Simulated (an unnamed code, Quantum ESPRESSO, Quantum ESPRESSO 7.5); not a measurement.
**Ba(110), 5 layers, one monolayer of Br on hollow sites: vacuum level and surface dipole**

How much energy does it take to lift an electron out of Ba(110), 5 layers, one monolayer of Br on hollow sites, and how far do the settings matter?

Main program and level: Quantum ESPRESSO 7.5; plane-wave DFT, PBE, GBRV ultrasoft pseudopotentials (geometry and cross-check by the unnamed code with PAW datasets; geometry under PBE).

## Step 1: The structure

The cell holds 6 atoms: 5 Ba and 1 Br. Cell: a = 4.347 Å, b = 4.347 Å, c = 33.199 Å, α = 90.0°, β = 90.0°, γ = 70.5°. It derives from Ba. Vacuum lies along c.

This run has no spin polarisation although its electron count is odd. A spin-polarised state was not tried and may lie lower.

## Step 2: Relaxation with the unnamed code

The geometry comes first, from a plane-wave PAW code, so that the later runs on this slab share one structure.

input.yaml

```yaml
crystal:
  lattice:
    - [3.5496760416, -2.51, 0.0]
    - [3.5496760416, 2.51, 0.0]
    - [0.0, 0.0, 33.1987041662]
  atoms:
    - { symbol: Ba, position: [0.0, 0.0, 0.2500097582] }
    - { symbol: Ba, position: [0.5, 0.5, 0.3569318845] }
    - { symbol: Ba, position: [0.0, 0.0, 0.4638540109] }
    - { symbol: Ba, position: [0.5, 0.5, 0.5707761372] }
    - { symbol: Ba, position: [0.0, 0.0, 0.6776982636] }
    - { symbol: Br, position: [0.34, 0.34, 0.7476698273] }
kpoints:
  mp_grid: { grid: [8, 8, 1] }
hamiltonian:
  xc: pbe
scf:
  occupations: { method: fermi_dirac, width: 0.1 }
  convergence: { dr2_threshold: 1.0e-08 }
efield:
  axis: 3
  dipole_correction: true
  ramp_position: 0.97
  ramp_width: 0.04
relax:
  f_tol: 0.01
  constraints: [{ sites: [0, 1, 2] }]
output:
  write_potential: true
  write_density: true
  volumetric_format: npy
```

Started as:

```console
$ dft run input.yaml --threads 4 --pin off --max-ram 8192MiB --backend cpu --events-out ev --progress --plain --runs-dir out
```

Numbers of over 12 decimals in the logs are rounded to 6 here.

Output:

```text
Engine: dft, aarch64-unknown-linux-gnu
Pseudopotentials: kind: paw
Pseudopotential: Ba, paw, valence charge 10, recommended cutoff 420 eV (normal), Ba.paw
Pseudopotential: Br, paw, valence charge 7, recommended cutoff 420 eV (normal), Br.paw
Functional definition: PBE
  parameter kappa = 0.804
  parameter beta = 0.066725
  exchange = pbe_x(kappa = kappa, mu = beta*pi^2/3)
  correlation = pbe_c(beta = beta)
Crystal: 6 atoms, lattice volume = 591.580 Å³
Basis set: ecut = 420 eV, 11577 PW (Γ), exchange–correlation on 60×60×450 points (8 copies of the dense FFT grid, shifted against one another)
Bands: 35, of which v1, the nominal top of the filled ones, is band 29 counted from 1 (28 counted from 0)
Symmetry: 2 space group operations
Space group: Cm (ITA 8), of the structure as read, at distance tolerance 8.4e-5 Å
k-points: 21 of 64 (time reversal used)
Non-local potential: Ba, projectors of the file, l = 0: 3, l = 1: 2, l = 2: 2, l = 3: 2
Non-local potential: Br, projectors of the file, l = 0: 2, l = 1: 2, l = 2: 2
PAW form: soft (Blöchl's): semilocal exchange-correlation on the pseudo side does not see the compensation charge
PAW one-centre angular grid: Ba, 194 points (default); XC on 64 Gauss nodes
PAW one-centre angular grid: Br, 110 points (default); XC on 64 Gauss nodes
Initial density: superposition of atomic densities (neutral atoms: chi_scale 0, normalization atom), corrected by the library's trained network
Initial wavefunctions: pseudopotential atomic-orbital guess
Functional: x = pbe(κ = 0.804, μ = 0.219515), c = pbe(β = 0.066725)
SCF iter   1: F=—  HF=-32533.203023 eV  |F-HF|=—  |Δ(HF+E_count)|=         —  Δρ=3.40e-3  dr2=8.75e0  ethr=1.77e-3  p=-0.238 e·Å  D=-7.28e-2 V/Å  ΔV_dip=2.42 eV  dr2_dipole=6.31e0  V_vac-E_F(+/−)=5.16/2.74 eV  ⟨swp⟩=17.7  Hψ=12938  notcnv=0
efield: sawtooth ramp at fractional position 0.9700 (set: `efield.ramp_position`, or a place that a band, a saddle search or an elastic batch's reference lends), width 0.0400; the density the first Hamiltonian is built on has a dipole p = -0.238 e·Å; the dipole correction subtracts the counter field D = -7.28e-2 V/Å, which shifts the + side's vacuum level by +2.42 eV against the − side's; the planar-averaged density in the ramp window peaks in size at 2.5e-5 e/Å³
automatic band count: the SCF goes on with 41 bands, as 35 were too few: the levels above may hold too much charge
preconditioner: auto → LDOS  [metal: Δε(μ)=0.032 eV  Ē_g=2.783 eV  σ=0.100 eV  W_gap=0.08  n_scr=72 (ndim 8)  ℏωp=5.9 eV  f_vac=0.378  D(μ)=7.52/eV (n_scr^D=16)  β→1.0]
SCF iter   2: F=—  HF=-32533.076442 eV  |F-HF|=—  |Δ(HF+E_count)|=   1.27e-1  Δρ=8.22e-4  dr2=4.33e-2  ethr=1.77e-3  p=-0.329 e·Å  D=-1.01e-1 V/Å  ΔV_dip=3.34 eV  dr2_dipole=1.39e-2  V_vac-E_F(+/−)=5.79/2.45 eV  ⟨swp⟩=2.4  Hψ=1067  notcnv=0
SCF iter   3: F=—  HF=-32533.075562 eV  |F-HF|=—  |Δ(HF+E_count)|=   8.81e-4  Δρ=2.95e-4  dr2=2.59e-3  ethr=7.59e-5  p=-0.332 e·Å  D=-1.01e-1 V/Å  ΔV_dip=3.37 eV  dr2_dipole=4.19e-4  V_vac-E_F(+/−)=5.83/2.46 eV  ⟨swp⟩=2.2  Hψ=1090  notcnv=0
SCF iter   4: F=—  HF=-32533.075696 eV  |F-HF|=—  |Δ(HF+E_count)|=   1.35e-4  Δρ=1.35e-4  dr2=6.68e-4  ethr=4.54e-6  p=-0.332 e·Å  D=-1.01e-1 V/Å  ΔV_dip=3.37 eV  dr2_dipole=4.30e-5  V_vac-E_F(+/−)=5.82/2.45 eV  ⟨swp⟩=2.6  Hψ=1416  notcnv=0
SCF iter   5: F=—  HF=-32533.075671 eV  |F-HF|=—  |Δ(HF+E_count)|=   2.52e-5  Δρ=5.30e-5  dr2=6.54e-5  ethr=1.17e-6  p=-0.335 e·Å  D=-1.02e-1 V/Å  ΔV_dip=3.40 eV  dr2_dipole=6.58e-7  V_vac-E_F(+/−)=5.84/2.44 eV  ⟨swp⟩=2.2  Hψ=1120  notcnv=0
SCF iter   6: F=—  HF=-32533.075672 eV  |F-HF|=—  |Δ(HF+E_count)|=   6.81e-7  Δρ=1.93e-5  dr2=6.53e-6  ethr=1.15e-7  p=-0.334 e·Å  D=-1.02e-1 V/Å  ΔV_dip=3.39 eV  dr2_dipole=4.12e-8  V_vac-E_F(+/−)=5.83/2.44 eV  ⟨swp⟩=2.0  Hψ=1337  notcnv=0
SCF iter   7: F=—  HF=-32533.075560 eV  |F-HF|=—  |Δ(HF+E_count)|=   1.12e-4  Δρ=4.58e-6  dr2=5.27e-7  ethr=1.15e-8  p=-0.334 e·Å  D=-1.02e-1 V/Å  ΔV_dip=3.40 eV  dr2_dipole=1.10e-7  V_vac-E_F(+/−)=5.83/2.44 eV  ⟨swp⟩=2.4  Hψ=1333  notcnv=0
SCF iter   8: F=—  HF=-32533.075560 eV  |F-HF|=—  |Δ(HF+E_count)|=   1.67e-7  Δρ=1.32e-6  dr2=2.66e-8  ethr=9.25e-10  p=-0.334 e·Å  D=-1.02e-1 V/Å  ΔV_dip=3.40 eV  dr2_dipole=1.29e-11  V_vac-E_F(+/−)=5.83/2.44 eV  ⟨swp⟩=2.3  Hψ=1264  notcnv=0
SCF iter   9: F=-32533.075560 eV  HF=-32533.075560 eV  |F-HF|=2.19e-9  |Δ(HF+E_count)|=   1.60e-8  Δρ=5.59e-7  dr2=5.25e-9  ethr=1.75e-11  p=-0.334 e·Å  D=-1.02e-1 V/Å  ΔV_dip=3.40 eV  dr2_dipole=1.54e-9  V_vac-E_F(+/−)=5.83/2.44 eV  ⟨swp⟩=10.3  Hψ=6292  notcnv=0
SCF 1 converged in 9 iterations: F = -32533.075560 eV  dr2 = 5.25e-9
  greatest PAW one-centre occupation: 0.959 electrons in one spin orbital (limit 2), on the Ba atom at site 0 (counted from 0), in its partial waves of l = 0
relax step   1: F+E_penalty+E_count = -32533.07555996 eV  Δ(F+E_penalty+E_count) = +0.000e0 eV  max|allowed force component| = 1.578e0 eV/Å  Δτ_max = 0.0000 Å  (9 SCF iters, accepted)
Bands: 41, of which v1, the nominal top of the filled ones, is band 29 counted from 1 (28 counted from 0)
Initial density: handed on by an earlier stage of this run
Initial wavefunctions: those handed on with the density
SCF iter   1: F=—  HF=-32533.546937 eV  |F-HF|=—  |Δ(HF+E_count)|=         —  Δρ=2.81e-3  dr2=2.06e0  ethr=3.10e-3  p=-0.334 e·Å  D=-1.02e-1 V/Å  ΔV_dip=3.40 eV  dr2_dipole=1.90e0  V_vac-E_F(+/−)=5.77/2.37 eV  ⟨swp⟩=7.7  Hψ=2862  notcnv=0
efield: sawtooth ramp at fractional position 0.9700 (set: `efield.ramp_position`, or a place that a band, a saddle search or an elastic batch's reference lends), width 0.0400; the density the first Hamiltonian is built on has a dipole p = -0.334 e·Å; the dipole correction subtracts the counter field D = -1.02e-1 V/Å, which shifts the + side's vacuum level by +3.40 eV against the − side's; the planar-averaged density in the ramp window peaks in size at 2.0e-6 e/Å³
preconditioner: auto → LDOS  [metal: Δε(μ)=0.031 eV  Ē_g=2.778 eV  σ=0.100 eV  W_gap=0.08  n_scr=72 (ndim 8)  ℏωp=5.9 eV  f_vac=0.381  D(μ)=7.33/eV (n_scr^D=14)  β→1.0]
SCF iter   2: F=—  HF=-32533.470769 eV  |F-HF|=—  |Δ(HF+E_count)|=   7.62e-2  Δρ=2.34e-3  dr2=1.19e-1  ethr=3.10e-3  p=-0.181 e·Å  D=-5.55e-2 V/Å  ΔV_dip=1.84 eV  dr2_dipole=3.41e-4  V_vac-E_F(+/−)=4.27/2.43 eV  ⟨swp⟩=3.1  Hψ=1428  notcnv=0
SCF iter   3: F=—  HF=-32533.444945 eV  |F-HF|=—  |Δ(HF+E_count)|=   2.58e-2  Δρ=1.07e-3  dr2=5.04e-2  ethr=2.09e-4  p=-0.226 e·Å  D=-6.90e-2 V/Å  ΔV_dip=2.29 eV  dr2_dipole=6.62e-3  V_vac-E_F(+/−)=4.73/2.44 eV  ⟨swp⟩=2.9  Hψ=1748  notcnv=0
[...]
SCF iter   9: F=-32533.499867 eV  HF=-32533.499867 eV  |F-HF|=3.07e-9  |Δ(HF+E_count)|=   3.17e-8  Δρ=9.06e-7  dr2=9.55e-9  ethr=1.75e-11  p=-0.132 e·Å  D=-4.04e-2 V/Å  ΔV_dip=1.34 eV  dr2_dipole=4.84e-10  V_vac-E_F(+/−)=3.78/2.44 eV  ⟨swp⟩=10.6  Hψ=6409  notcnv=0
SCF 3 converged in 9 iterations: F = -32533.499867 eV  dr2 = 9.55e-9
relax step   3: F+E_penalty+E_count = -32533.49986702 eV  Δ(F+E_penalty+E_count) = -6.068e-2 eV  max|allowed force component| = 1.506e-1 eV/Å  Δτ_max = 0.1646 Å  (9 SCF iters, accepted)
[...]
relax step   4: F+E_penalty+E_count = -32533.50703557 eV  Δ(F+E_penalty+E_count) = -7.169e-3 eV  max|allowed force component| = 5.684e-2 eV/Å  Δτ_max = 0.0552 Å  (8 SCF iters, accepted)
[...]
relax step   5: F+E_penalty+E_count = -32533.50877890 eV  Δ(F+E_penalty+E_count) = -1.743e-3 eV  max|allowed force component| = 1.161e-2 eV/Å  Δτ_max = 0.0497 Å  (7 SCF iters, accepted)
[...]
relax step   6: F+E_penalty+E_count = -32533.50888987 eV  Δ(F+E_penalty+E_count) = -1.110e-4 eV  max|allowed force component| = 2.401e-3 eV/Å  Δτ_max = 0.0191 Å  (6 SCF iters, accepted)
[...]
relax step   7: F+E_penalty+E_count = -32533.50892396 eV  Δ(F+E_penalty+E_count) = -3.409e-5 eV  max|allowed force component| = 4.374e-3 eV/Å  Δτ_max = 0.0145 Å  (7 SCF iters, accepted)
[...]
relax step   8: F+E_penalty+E_count = -32533.50899065 eV  Δ(F+E_penalty+E_count) = -6.670e-5 eV  max|allowed force component| = 5.684e-3 eV/Å  Δτ_max = 0.0403 Å  (9 SCF iters, accepted)
SCF iter   1: F=—  HF=-32533.509105 eV  |F-HF|=—  |Δ(HF+E_count)|=         —  Δρ=2.80e-4  dr2=2.22e-3  ethr=3.33e-5  p=-0.146 e·Å  D=-4.47e-2 V/Å  ΔV_dip=1.48 eV  dr2_dipole=1.20e-3  V_vac-E_F(+/−)=3.92/2.44 eV  ⟨swp⟩=4.4  Hψ=2534  notcnv=0
efield: sawtooth ramp at fractional position 0.9700 (set: `efield.ramp_position`, or a place that a band, a saddle search or an elastic batch's reference lends), width 0.0400; the density the first Hamiltonian is built on has a dipole p = -0.146 e·Å; the dipole correction subtracts the counter field D = -4.47e-2 V/Å, which shifts the + side's vacuum level by +1.48 eV against the − side's; the planar-averaged density in the ramp window peaks in size at 2.0e-6 e/Å³
SCF iter   2: F=—  HF=-32533.509176 eV  |F-HF|=—  |Δ(HF+E_count)|=   7.13e-5  Δρ=1.16e-4  dr2=1.82e-3  ethr=3.90e-6  p=-0.145 e·Å  D=-4.43e-2 V/Å  ΔV_dip=1.47 eV  dr2_dipole=1.17e-3  V_vac-E_F(+/−)=3.91/2.44 eV  ⟨swp⟩=2.0  Hψ=1130  notcnv=0
SCF iter   3: F=—  HF=-32533.509126 eV  |F-HF|=—  |Δ(HF+E_count)|=   5.01e-5  Δρ=3.41e-5  dr2=2.38e-4  ethr=3.20e-6  p=-0.146 e·Å  D=-4.45e-2 V/Å  ΔV_dip=1.48 eV  dr2_dipole=1.54e-4  V_vac-E_F(+/−)=3.92/2.44 eV  ⟨swp⟩=1.8  Hψ=879  notcnv=0
SCF iter   4: F=—  HF=-32533.509129 eV  |F-HF|=—  |Δ(HF+E_count)|=   3.06e-6  Δρ=3.16e-5  dr2=9.90e-6  ethr=4.18e-7  p=-0.146 e·Å  D=-4.45e-2 V/Å  ΔV_dip=1.48 eV  dr2_dipole=3.12e-7  V_vac-E_F(+/−)=3.91/2.44 eV  ⟨swp⟩=2.0  Hψ=920  notcnv=0
SCF iter   5: F=—  HF=-32533.509029 eV  |F-HF|=—  |Δ(HF+E_count)|=   9.99e-5  Δρ=4.02e-6  dr2=1.27e-6  ethr=1.74e-8  p=-0.146 e·Å  D=-4.46e-2 V/Å  ΔV_dip=1.48 eV  dr2_dipole=6.49e-7  V_vac-E_F(+/−)=3.92/2.44 eV  ⟨swp⟩=2.0  Hψ=1357  notcnv=0
SCF iter   6: F=—  HF=-32533.509029 eV  |F-HF|=—  |Δ(HF+E_count)|=   9.79e-8  Δρ=2.41e-6  dr2=1.39e-7  ethr=2.23e-9  p=-0.146 e·Å  D=-4.46e-2 V/Å  ΔV_dip=1.48 eV  dr2_dipole=7.71e-8  V_vac-E_F(+/−)=3.92/2.44 eV  ⟨swp⟩=2.0  Hψ=1064  notcnv=0
SCF iter   7: F=—  HF=-32533.509029 eV  |F-HF|=—  |Δ(HF+E_count)|=   1.43e-8  Δρ=7.25e-7  dr2=1.56e-7  ethr=2.44e-10  p=-0.146 e·Å  D=-4.46e-2 V/Å  ΔV_dip=1.48 eV  dr2_dipole=1.07e-7  V_vac-E_F(+/−)=3.92/2.44 eV  ⟨swp⟩=2.0  Hψ=1108  notcnv=0
SCF iter   8: F=-32533.509029 eV  HF=-32533.509029 eV  |F-HF|=1.29e-8  |Δ(HF+E_count)|=   2.12e-9  Δρ=2.27e-7  dr2=8.28e-9  ethr=1.75e-11  p=-0.146 e·Å  D=-4.46e-2 V/Å  ΔV_dip=1.48 eV  dr2_dipole=5.35e-9  V_vac-E_F(+/−)=3.92/2.44 eV  ⟨swp⟩=8.3  Hψ=5845  notcnv=0
SCF 9 converged in 8 iterations: F = -32533.509029 eV  dr2 = 8.28e-9
relax step   9: F+E_penalty+E_count = -32533.50902900 eV  Δ(F+E_penalty+E_count) = -3.835e-5 eV  max|allowed force component| = 4.018e-3 eV/Å  Δτ_max = 0.0341 Å  (8 SCF iters, accepted)
NSCF: frozen V_eff on 21 k-points
the band table was solved once a step of the walk had ended and its energy, with any forces and stress, was formed, with the checks that follow a solve (4928 applications of the Hamiltonian). They found nothing against the state; the energy, forces and stress were not computed again (output.eigenvalues in the input reference)
WARN: The output density's exchange-correlation potential varies sharply where the density is thin. Do not read a vacuum level from v_tot or v_xc, or from such a field of the output density. On a cell that repeats whose density bears no net charge and no dipole along the vacuum's axis use v_es (v_loc + v_h of the components); under efield.dipole_correction with no amplitude use v_es + v_field, which holds any externa [...]
SCF converged after 8 iterations
Free energy (F): -32533.509029 eV
Harris-Foulkes:  -32533.509029 eV  (|F-HF|=1.29e-8)
Internal energy: -32533.257980 eV  (E = F + TS)
E sigma→0 (E₀):  -32533.383505 eV
Entropy (-TS):   -0.251049 eV (-41.841 meV/atom)
Fermi energy:    2.127004 eV
Dipole field:    D = -0.044644 V/Å  (p = -0.145954 e·Å, saw-weighted, corrected)
Work function:   Φ+ = 3.9177 eV   Φ− = 2.4355 eV
Levels:          The Fermi level and band energies are counted from a zero that moves with the ramp; work functions are not
--- Per-component energies (eV) ---
  E_band       = -658.524694
  E_kinetic    = 966.194017
  E_local      = -17513.492661  (includes V_loc(G=0)·N_el)
  E_nonlocal   = 355.519986
  E_hartree    = 8247.428103
  E_xc         = -1097.583579
  E_vxc        = -772.005393  (∫ρ·V_xc dr)
  E_paw        = -28375.696411  (= ΣΔE_a)
  E_vpaw       = -190.395290  (= ΣTr[D̂ρ^β])
  E_aug_tail   = -0.000009  (compensation charges beyond the density's cutoff)
  E_efield     = 0.003258  (sawtooth field / dipole correction)
  E_vefield    = 0.799380  (∫n·V_field dr)
  E_ewald      = 4884.369316
  E_smearing   = -0.251049  (= −TS)
  E_closure    = -0.000000  (closes the sum)
  Σ components = -32533.509029   (vs F -32533.509029, Δ=0.00e0)
--- Forces (eV/Å), atoms counted from 1 ---
  atom   1  Ba    -0.00002128     0.00000000     0.05735101
  atom   2  Ba     0.00009079     0.00000000    -0.06391721
  atom   3  Ba    -0.00101677     0.00000000     0.00749401
  atom   4  Ba     0.00067708     0.00000000    -0.00321553
  atom   5  Ba     0.00295712     0.00000000     0.00401827
  atom   6  Br    -0.00268743     0.00000000    -0.00172570
  max |Σ_I F_I| component: 4.85e-6 eV/Å
--- Band table (eV; the first three rows and the last of 21) ---
  k-point 0: bands = [... 25 lower, -0.0686, 0.5026, 1.0373, 1.7112, 2.5543, 2.8383, 2.9525, 3.1245, ... 8 higher]
  k-point 1: bands = [... 25 lower, 0.1287, 0.6903, 1.2374, 1.8592, 2.5857, 2.8248, 2.9017, 3.0224, ... 8 higher]
  k-point 2: bands = [... 25 lower, 0.6171, 1.1044, 1.6509, 2.1551, 2.5569, 2.6969, 2.7344, 2.8604, ... 8 higher]
  k-point 20: bands = [... 25 lower, 1.6205, 1.6798, 1.7088, 1.8016, 1.9712, 2.4027, 2.7975, 2.9401, ... 8 higher]
--- Relaxed structure (9 steps of the walk, 9 accepted, 0 SCFs on fresh bases) ---
  F+E_penalty+E_count = -32533.50902900 eV   max|allowed force component| = 4.018e-3 eV/Å
  atoms:
    - { symbol: Ba, position: [0.0, 0.0, 0.2500097582] }
    - { symbol: Ba, position: [0.5, 0.5, 0.356932] }
    - { symbol: Ba, position: [0.0, 0.0, 0.463854] }
    - { symbol: Ba, position: [0.498791, 0.498791, 0.571344] }
    - { symbol: Ba, position: [0.0044221, 0.0044221, 0.686508] }
    - { symbol: Br, position: [0.391966, 0.391966, 0.739782] }
```

The job ended after 2 min (4 threads of Arm Neoverse V1, shared host; peak memory 1.2 GiB).

The steps of the relaxation:

| step | energy less that of the first step (eV) | largest force component (eV/Å) |
| --- | --- | --- |
| 1 | 0.0000 | 1.5783 |
| 2 | -0.3636 | 0.4975 |
| 3 | -0.4243 | 0.1506 |
| 4 | -0.4315 | 0.0568 |
| 5 | -0.4332 | 0.0116 |
| 6 | -0.4333 | 0.0024 |
| 7 | -0.4334 | 0.0044 |
| 8 | -0.4334 | 0.0057 |
| 9 | -0.4335 | 0.0040 |

Forces are held to the 2 operations that the run works with; a distortion that breaks them can't arise in this run.

The atoms that moved most (Å):

| atom | dx | dy | dz | length |
| --- | --- | --- | --- | --- |
| Br6 | 0.369 | 0.000 | -0.262 | 0.452 |
| Ba5 | 0.031 | 0.000 | 0.292 | 0.294 |
| Ba4 | -0.009 | 0.000 | 0.019 | 0.021 |

The relaxed structure:

```cif
data_structure
_symmetry_space_group_name_H-M 'P 1'
_symmetry_Int_Tables_number 1
_cell_length_a 4.3474
_cell_length_b 4.3474
_cell_length_c 33.1987
_cell_angle_alpha 90.000
_cell_angle_beta 90.000
_cell_angle_gamma 70.529
_cell_volume 591.58
loop_
_atom_site_label
_atom_site_type_symbol
_atom_site_fract_x
_atom_site_fract_y
_atom_site_fract_z
_atom_site_occupancy
Ba1 Ba 0.00000 0.00000 0.25001 1
Ba2 Ba 0.50000 0.50000 0.35693 1
Ba3 Ba 0.00000 0.00000 0.46385 1
Ba4 Ba 0.49879 0.49879 0.57134 1
Ba5 Ba 0.00442 0.00442 0.68651 1
Br6 Br 0.39197 0.39197 0.73978 1
```

The relaxation lowers the energy by 72 meV an atom. Held were the atoms numbered 1, 2 and 3; the forces quoted are those on the free ones.

Numbers from this step:

```
free energy                     : -32533.5090 eV
energy at zero smearing         : -32533.3835 eV
smearing term TS                : 0.2510 eV
Fermi energy                    : 2.127 eV
symmetry operations             : 2
work function of the upper face : 3.918 eV
work function of the lower face : 2.435 eV
dipole along the normal         : -0.1460 e·Å
```

(Part 1 of 6 ends here.)

[Logs are printed without paths, hosts, clocks, repeated set-up lines and the standing remarks that a program may print on its own settings, such as how far it seeks lower states.]

[Hosts, paths, dates, database ids (printed as entryN), source tags and the programs' standing remarks are cut or masked in the printed files.]

[Maps of the electrostatic potential energy from the unnamed code leave out the sawtooth potential of an applied field or a dipole correction, so their vacuum need not be flat; planar profiles and work functions include it.]
